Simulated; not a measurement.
```
! title: Mg2CuO2F (built on the sites of a database entry of Ba2CuClO2): relaxing the cell for a phonon run
! method: DFT PBEsol, scalar-relativistic, plane waves, PAW
! program: unnamed code
! settings of one run: cutoff 420 eV, 9×9×9 k-mesh, fixed occupations
! cost: 4 runs, 23 s in all on 8 threads of Arm Neoverse V2, shared host (the runs of this entry)
! notes: The structure was built from a prototype and need not be the compound’s stable phase. The starting cell was built on a prototype and not taken from a measurement, so the phase need not exist.
! space group after relaxation (within 0.01 Å): R-3m
! lattice constant a: 3.191 Å
! lattice constant b: 3.191 Å
! lattice constant c: 23.833 Å
! volume per atom: 11.7 Å³
! gap on the k-mesh: 1.35 eV
CELL_PARAMETERS angstrom
1.59567 0.92126 7.94429
-1.59567 0.92126 7.94429
0.00000 -1.84252 7.94429
ATOMIC_POSITIONS crystal
Mg 0.26890 0.26890 0.26890
Mg 0.73110 0.73110 0.73110
Cu 0.50000 0.50000 0.50000
F 0.00000 0.00000 0.00000
O 0.42322 0.42322 0.42322
O 0.57678 0.57678 0.57678
```

[Logs are printed without paths, hosts, clocks, repeated set-up lines and the standing remarks that a program may print on its own settings, such as how far it seeks lower states.]

[Hosts, paths, dates, database ids (printed as entryN), source tags and the programs' standing remarks are cut or masked in the printed files.]
